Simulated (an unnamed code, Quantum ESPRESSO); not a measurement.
# YZr in the Bh ordering: electron–phonon coupling with Quantum ESPRESSO, part 2 of 3

Each step names its level of theory.

So far. Step 2 (Tight relaxation): The largest force is now zero by symmetry and the largest stress component 1.8e-5 GPa. Step 3 (Ground state with pw.x): With these potentials, mesh and smearing the cell is at -0.067 GPa. The relaxed cell has a = 3.358, c = 5.330 Å (conventional setting).

The structure was built from a prototype and need not be the compound's stable phase.

## (4) Phonons and couplings with ph.x: cold smearing of 0.2 eV

Level of this step: DFT PBEsol, scalar-relativistic, plane waves, GBRV ultrasoft pseudopotentials (Quantum ESPRESSO).

ph.x gives each mode's frequency and linewidth; λ of a mode follows from Gaussian double-delta sums over the k mesh, here at four widths.

ph.in

```
phonons and couplings
 &inputph
    prefix='x',
    outdir='./tmp',
    tr2_ph=1.0d-15,
    fildyn='x.dyn',
    fildvscf='dvscf',
    ldisp=.true.,
    nq1=2,
    nq2=2,
    nq3=2,
    electron_phonon='simple',
    el_ph_ngauss=0,
    el_ph_sigma=0.00734986,
    el_ph_nsigma=4,
    alpha_mix(1)=0.5,
    amass(1)=88.9058,
    amass(2)=91.224,
 /
```

On the command line:

```
> OMP_NUM_THREADS=1 mpirun -n 4 ph.x -nk 4 -in ph.in > ph.x.log
```

Log:

```text
[banner, memory and clock lines left out]
Program PHONON v.7.5

     ./tmp/x.save/

     IMPORTANT: XC functional enforced from input :
     Exchange-correlation= PBESOL
                           (   1   4  10   8   0   0   0)
     Any further DFT definition will be discarded
     Please, verify this is what you really want

     G-vector sticks info

     Check: negative core charge=   -0.000001

     negative rho (up, down):  6.161E-02 0.000E+00
     Reading collected, re-writing distributed wavefunctions in ./tmp/

     Dynamical matrices for ( 2, 2, 2)  uniform grid of q-points
     (   4 q-points):
       N         xq(1)         xq(2)         xq(3)
       1   0.000000000   0.000000000   0.000000000
       2   0.000000000   0.000000000  -0.315032318
       3   0.000000488  -0.577350269   0.000000000
       4   0.000000488  -0.577350269  -0.315032318

     Number and degeneracy of irreps per q-point
       N         xq(1)         xq(2)         xq(3)   N irreps
Eigenvectors exchange needed    1    3
Eigenvectors exchange needed    3    4
       1   0.000000000   0.000000000   0.000000000       4
        2   2   1   1
       2   0.000000000   0.000000000  -0.315032318       4
        1   1   2   2
       3   0.000000488  -0.577350269   0.000000000       6
     No degeneracy
       4   0.000000488  -0.577350269  -0.315032318       6
     No degeneracy

     Saving dvscf to file. Distribute only q points, not irreducible representations.

     Calculation of q =    0.0000000   0.0000000   0.0000000

     phonons and couplings

     bravais-lattice index     =            0
     lattice parameter (alat)  =       6.3464  a.u.
     unit-cell volume          =     351.3396 (a.u.)^3
     number of atoms/cell      =            2
     number of atomic types    =            2
     kinetic-energy cut-off    =      45.0000  Ry
     charge density cut-off    =     360.0000  Ry
     convergence threshold     =      1.0E-15
     beta                      =       0.5000
     number of iterations used =            4
     Exchange-correlation= PBESOL
                           (   1   4  10   8   0   0   0)

     celldm(1)=    6.34640  celldm(2)=    0.00000  celldm(3)=    0.00000
     celldm(4)=    0.00000  celldm(5)=    0.00000  celldm(6)=    0.00000

     crystal axes: (cart. coord. in units of alat)
               a(1) = (  1.0000  0.0000  0.0000 )
               a(2) = ( -0.5000  0.8660  0.0000 )
               a(3) = (  0.0000  0.0000  1.5871 )

     reciprocal axes: (cart. coord. in units 2 pi/alat)
               b(1) = (  1.0000  0.5774 -0.0000 )
               b(2) = ( -0.0000  1.1547  0.0000 )
               b(3) = (  0.0000 -0.0000  0.6301 )

     Atoms inside the unit cell:

     Cartesian axes

     site n.  atom      mass           positions (alat units)
        1  Y      88.9058   tau(    1) = (   -0.00000    0.57735    0.39678  )
        2  Zr     91.2240   tau(    2) = (    0.50000    0.28868    1.19035  )

     Computing dynamical matrix for
                    q = (   0.0000000   0.0000000   0.0000000 )

      7 Sym.Ops. (with q -> -q+G )

     G cutoff =  367.2799  (  40483 G-vectors)     FFT grid: ( 40, 40, 64)
     G cutoff =  183.6399  (  14317 G-vectors)  smooth grid: ( 27, 27, 48)

     number of k points=    36  Marzari-Vanderbilt smearing, width (Ry)=  0.0147

     PseudoPot. # 1 for Y  read from file:
     ./pseudo/Y.upf
     Pseudo is Ultrasoft + core correction, Zval = 11.0
     Using radial grid of  885 points,  6 beta functions with:
                l(1) =   0
                l(2) =   0
                l(3) =   1
                l(4) =   1
                l(5) =   2
                l(6) =   2
     Q(r) pseudized with  8 coefficients,  rinner =    1.200   1.200   1.200
                                                       1.200   1.200

     PseudoPot. # 2 for Zr read from file:
     ./pseudo/Zr.upf
     Pseudo is Ultrasoft + core correction, Zval = 12.0
     Using radial grid of  887 points,  6 beta functions with:
                l(1) =   0
                l(2) =   0
                l(3) =   1
                l(4) =   1
                l(5) =   2
                l(6) =   2
     Q(r) pseudized with  6 coefficients,  rinner =    1.200   1.200   1.200
                                                       1.200   1.200

     Mode symmetry, C_3h (-6)   point group:

     Atomic displacements:
     There are    4 irreducible representations

     Representation     1      2 modes -  To be done

     Representation     2      2 modes -  To be done

     Representation     3      1 modes -  To be done

     Representation     4      1 modes -  To be done

     Alpha used in Ewald sum =   2.8000

     negative rho (up, down):  6.161E-02 0.000E+00

     Representation #   1 modes #   1   2

     Self-consistent Calculation

     Pert. #  1: Fermi energy shift (Ry) =    -4.3368E-19    -3.1347E-37
     Pert. #  2: Fermi energy shift (Ry) =     0.0000E+00    -3.1347E-37

      thresh= 1.000E-02 alpha_mix =  0.500 |ddv_scf|^2 =  8.522E-07

     Pert. #  1: Fermi energy shift (Ry) =     7.2280E-20     1.9592E-39
     Pert. #  2: Fermi energy shift (Ry) =    -5.4210E-20    -1.4694E-39

      thresh= 9.231E-05 alpha_mix =  0.500 |ddv_scf|^2 =  1.698E-08

     Pert. #  1: Fermi energy shift (Ry) =     2.8912E-19     1.9132E-42
     Pert. #  2: Fermi energy shift (Ry) =    -2.1684E-19    -5.7397E-42

      thresh= 1.303E-05 alpha_mix =  0.500 |ddv_scf|^2 =  9.416E-10

     Pert. #  1: Fermi energy shift (Ry) =    -1.4456E-19     3.0612E-41
     Pert. #  2: Fermi energy shift (Ry) =    -1.4456E-19    -2.2959E-41

      thresh= 3.068E-06 alpha_mix =  0.500 |ddv_scf|^2 =  6.417E-12

     Pert. #  1: Fermi energy shift (Ry) =     1.4456E-19     2.3915E-42
     Pert. #  2: Fermi energy shift (Ry) =     0.0000E+00     2.3915E-42

      thresh= 2.533E-07 alpha_mix =  0.500 |ddv_scf|^2 =  5.019E-13

     Pert. #  1: Fermi energy shift (Ry) =     4.3368E-19    -9.5662E-43
     Pert. #  2: Fermi energy shift (Ry) =    -1.4456E-19     7.1746E-43

      thresh= 7.085E-08 alpha_mix =  0.500 |ddv_scf|^2 =  4.335E-15

     Pert. #  1: Fermi energy shift (Ry) =     2.8912E-19    -4.7831E-43
     Pert. #  2: Fermi energy shift (Ry) =    -2.8912E-19     3.5873E-43

      thresh= 6.584E-09 alpha_mix =  0.500 |ddv_scf|^2 =  4.965E-16

     End of self-consistent calculation

     Convergence has been achieved

     Representation #   2 modes #   3   4

     Self-consistent Calculation

     Pert. #  1: Fermi energy shift (Ry) =    -7.2280E-20    -3.1347E-38
     Pert. #  2: Fermi energy shift (Ry) =     1.4456E-19    -6.2693E-38

      thresh= 1.000E-02 alpha_mix =  0.500 |ddv_scf|^2 =  5.680E-07

[...]
1.200   1.200

     atomic species   valence    mass     pseudopotential
     Y                11.00    88.90580     Y ( 1.00)
     Zr               12.00    91.22400     Zr( 1.00)

      6 Sym. Ops. (no inversion) found

   Cartesian axes

     site n.     atom                  positions (alat units)
         1        Y      tau(   1) = (  -0.0000005   0.5773503   0.3967847  )
         2        Zr     tau(   2) = (   0.4999998   0.2886756   1.1903541  )

     number of k points=   204  Marzari-Vanderbilt smearing, width (Ry)=  0.0147

     Number of k-points >= 100: set verbosity='high' to print them.

     Dense  grid:    40483 G-vectors     FFT dimensions: (  40,  40,  64)

     Smooth grid:    14317 G-vectors     FFT dimensions: (  27,  27,  48)

     Check: negative core charge=   -0.000001

     The potential is recalculated from file :
     ./tmp/_ph0/x.q_4/x.save/charge-density

     negative rho (up, down):  6.161E-02 0.000E+00
     Starting wfcs are   26 atomic wfcs

     Band Structure Calculation
     Davidson diagonalization with overlap

     ethr =  4.35E-11,  avg # of iterations = 16.1

     End of band structure calculation

     Number of k-points >= 100: set verbosity='high' to print the bands.

     the Fermi energy is    12.2072 ev

     Writing config to output data dir ./tmp/_ph0/x.q_4/x.save/ :
     XML data file

     phonons and couplings

     bravais-lattice index     =            0
     lattice parameter (alat)  =       6.3464  a.u.
     unit-cell volume          =     351.3396 (a.u.)^3
     number of atoms/cell      =            2
     number of atomic types    =            2
     kinetic-energy cut-off    =      45.0000  Ry
     charge density cut-off    =     360.0000  Ry
     convergence threshold     =      1.0E-15
     beta                      =       0.5000
     number of iterations used =            4
     Exchange-correlation= PBESOL
                           (   1   4  10   8   0   0   0)

     celldm(1)=    6.34640  celldm(2)=    0.00000  celldm(3)=    0.00000
     celldm(4)=    0.00000  celldm(5)=    0.00000  celldm(6)=    0.00000

     crystal axes: (cart. coord. in units of alat)
               a(1) = (  1.0000  0.0000  0.0000 )
               a(2) = ( -0.5000  0.8660  0.0000 )
               a(3) = (  0.0000  0.0000  1.5871 )

     reciprocal axes: (cart. coord. in units 2 pi/alat)
               b(1) = (  1.0000  0.5774 -0.0000 )
               b(2) = ( -0.0000  1.1547  0.0000 )
               b(3) = (  0.0000 -0.0000  0.6301 )

     Atoms inside the unit cell:

     Cartesian axes

     site n.  atom      mass           positions (alat units)
        1  Y      88.9058   tau(    1) = (   -0.00000    0.57735    0.39678  )
        2  Zr     91.2240   tau(    2) = (    0.50000    0.28868    1.19035  )

     Computing dynamical matrix for
                    q = (   0.0000005  -0.5773503  -0.3150323 )

      3 Sym.Ops. (with q -> -q+G )

     G cutoff =  367.2799  (  40483 G-vectors)     FFT grid: ( 40, 40, 64)
     G cutoff =  183.6399  (  14317 G-vectors)  smooth grid: ( 27, 27, 48)

     number of k points=   204  Marzari-Vanderbilt smearing, width (Ry)=  0.0147

     PseudoPot. # 1 for Y  read from file:
     ./pseudo/Y.upf
     Pseudo is Ultrasoft + core correction, Zval = 11.0
     Using radial grid of  885 points,  6 beta functions with:
[...]
l(5) =   2
                l(6) =   2
     Q(r) pseudized with  8 coefficients,  rinner =    1.200   1.200   1.200
                                                       1.200   1.200

     PseudoPot. # 2 for Zr read from file:
     ./pseudo/Zr.upf
     Pseudo is Ultrasoft + core correction, Zval = 12.0
     Using radial grid of  887 points,  6 beta functions with:
                l(1) =   0
                l(2) =   0
                l(3) =   1
                l(4) =   1
                l(5) =   2
                l(6) =   2
     Q(r) pseudized with  6 coefficients,  rinner =    1.200   1.200   1.200
                                                       1.200   1.200

     Atomic displacements:
     There are    6 irreducible representations

     Representation     1      1 modes -  To be done

     Representation     2      1 modes -  To be done

     Representation     3      1 modes -  To be done

     Representation     4      1 modes -  To be done

     Representation     5      1 modes -  To be done

     Representation     6      1 modes -  To be done

     Alpha used in Ewald sum =   2.8000

     negative rho (up, down):  6.161E-02 0.000E+00

     Representation #   1 mode #   1

     Self-consistent Calculation

[...]
End of self-consistent calculation

     Convergence has been achieved

     Representation #   2 mode #   2

     Self-consistent Calculation

[...]
End of self-consistent calculation

     Convergence has been achieved

     Representation #   3 mode #   3

     Self-consistent Calculation

[...]
End of self-consistent calculation

     Convergence has been achieved

     Representation #   4 mode #   4

     Self-consistent Calculation

[...]
End of self-consistent calculation

     Convergence has been achieved

     Representation #   5 mode #   5

     Self-consistent Calculation

[...]
End of self-consistent calculation

     Convergence has been achieved

     Representation #   6 mode #   6

     Self-consistent Calculation

[...]
thresh= 2.272E-04 alpha_mix =  0.500 |ddv_scf|^2 =  3.153E-07

      thresh= 5.615E-05 alpha_mix =  0.500 |ddv_scf|^2 =  2.751E-09

      thresh= 5.245E-06 alpha_mix =  0.500 |ddv_scf|^2 =  1.764E-10

      thresh= 1.328E-06 alpha_mix =  0.500 |ddv_scf|^2 =  2.949E-12

      thresh= 1.717E-07 alpha_mix =  0.500 |ddv_scf|^2 =  9.798E-14

      thresh= 3.130E-08 alpha_mix =  0.500 |ddv_scf|^2 =  2.588E-14

      thresh= 1.609E-08 alpha_mix =  0.500 |ddv_scf|^2 =  7.603E-15

      thresh= 8.719E-09 alpha_mix =  0.500 |ddv_scf|^2 =  3.943E-16

     End of self-consistent calculation

     Convergence has been achieved

     Number of q in the star =    3
     List of q in the star:
          1   0.000000488  -0.577350269  -0.315032318
          2  -0.500000244   0.288674712  -0.315032318
          3   0.499999756   0.288675557  -0.315032318

     Diagonalizing the dynamical matrix

     q = (    0.000000488  -0.577350269  -0.315032318 )

 **************************************************************************
     freq (    1) =       0.150176 [THz] =       5.009317 [cm-1]
     freq (    2) =       3.179630 [THz] =     106.061044 [cm-1]
     freq (    3) =       3.591355 [THz] =     119.794702 [cm-1]
     freq (    4) =       3.843992 [THz] =     128.221770 [cm-1]
     freq (    5) =       4.290904 [THz] =     143.129164 [cm-1]
     freq (    6) =       5.186470 [THz] =     173.002021 [cm-1]
 **************************************************************************

     Gaussian Broadening:   0.007 Ry, ngauss=   0
     DOS = 20.731910 states/spin/Ry/Unit Cell at Ef= 12.211256 eV
     double delta at Ef =**********
[...]
Gaussian Broadening:   0.015 Ry, ngauss=   0
     DOS = 21.258380 states/spin/Ry/Unit Cell at Ef= 12.209635 eV
     double delta at Ef =941.655341
[...]
Gaussian Broadening:   0.022 Ry, ngauss=   0
     DOS = 19.608263 states/spin/Ry/Unit Cell at Ef= 12.219528 eV
     double delta at Ef =760.091964
[...]
lambda(    5)=  0.0850   gamma=   29.31 GHz
     lambda(    6)=  0.0993   gamma=   50.03 GHz

     Gaussian Broadening:   0.029 Ry, ngauss=   0
     DOS = 18.420652 states/spin/Ry/Unit Cell at Ef= 12.234295 eV
     double delta at Ef =664.326902
     lambda(    1)=  0.0000   gamma=   44.50 GHz
     lambda(    2)=  0.0872   gamma=   15.51 GHz
     lambda(    3)=  0.0644   gamma=   14.61 GHz
     lambda(    4)=  0.1006   gamma=   26.16 GHz
     lambda(    5)=  0.0834   gamma=   27.00 GHz
     lambda(    6)=  0.0826   gamma=   39.08 GHz
```

Hardware: 4 MPI ranks of Arm Neoverse V1, shared host.

This step gave:

- highest frequency, solved or plainly interpolated: 173.0 cm⁻¹
- omega log against width: 8.902, 8.932, 9.131, 9.319 meV, at widths 0.1 to 0.4 eV

As ph.x prints them, no sum rule imposed; at the zone centre the sum is no linewidth. Double-delta sums:

```tsv
q1	q2	q3	star	mode	omega (meV)	lambda_q, sigma 0.1 eV	lambda_q, sigma 0.2 eV	lambda_q, sigma 0.3 eV	lambda_q, sigma 0.4 eV	half width at sigma 0.2 (meV)
0	0	0	1	1	-0.2159	0	0	0	0	2.07e-4
0	0	0	1	2	0.3752	0	0	0	0	4.14e-5
0	0	0	1	3	0.3752	0	0	0	0	4.14e-5
0	0	0	1	4	11.06	0.4419	0.2047	0.151	0.1318	0.123
0	0	0	1	5	11.06	0.4419	0.2047	0.151	0.1318	0.123
0	0	0	1	6	16.28	0.4771	0.2193	0.224	0.2309	0.2852
0	0	-0.5	1	1	8.028	0.1073	0.0924	0.0643	0.053	0.02924
0	0	-0.5	1	2	8.028	0.1073	0.0924	0.0643	0.053	0.02924
0	0	-0.5	1	3	8.166	0.0132	0.0457	0.0489	0.0548	0.01497
0	0	-0.5	1	4	8.166	0.0132	0.0457	0.0489	0.0548	0.01497
0	0	-0.5	1	5	16.39	0.007	0.0477	0.0523	0.0492	0.06294
0	0	-0.5	1	6	16.41	0.0585	0.0902	0.0826	0.0737	0.1194
0	-0.5	0	3	1	6.942	3.243	2.292	1.783	1.455	0.5422
0	-0.5	0	3	2	9.112	0.0851	0.1857	0.2507	0.2601	0.07568
0	-0.5	0	3	3	9.451	0.374	0.2338	0.1912	0.1717	0.1025
0	-0.5	0	3	4	16.87	0.289	0.1663	0.153	0.1454	0.2324
0	-0.5	0	3	5	17.94	0.0568	0.0408	0.0418	0.0468	0.06448
0	-0.5	0	3	6	21.23	0.1174	0.1123	0.0941	0.0797	0.2483
0	-0.5	-0.5	3	1	0.6211	0	0	0	0	0.2433
0	-0.5	-0.5	3	2	13.15	0.2989	0.1476	0.1045	0.0872	0.1253
0	-0.5	-0.5	3	3	14.85	0.0386	0.053	0.0609	0.0644	0.05736
0	-0.5	-0.5	3	4	15.9	0.1321	0.1005	0.0996	0.1006	0.1247
0	-0.5	-0.5	3	5	17.75	0.0835	0.0824	0.085	0.0834	0.1273
0	-0.5	-0.5	3	6	21.45	0.2045	0.1282	0.0993	0.0826	0.2895
```

Mean over the q mesh without its centre; few wavevectors enter, so none of the widths can be taken as converged. Coupling constant λ, lambda against Gaussian width:

```tsv
Gaussian width (eV)	coupling constant λ, lambda
0.100	2.15
0.200	1.58
0.300	1.32
0.400	1.15
```

λ runs from 2.15 at 0.1 eV to 1.15 at 0.4 eV.

(Part 2 of 3 ends here.)

[Logs are printed without paths, hosts, clocks, repeated set-up lines and the standing remarks that a program may print on its own settings, such as how far it seeks lower states.]

[Hosts, paths, dates, database ids (printed as entryN), source tags and the programs' standing remarks are cut or masked in the printed files.]
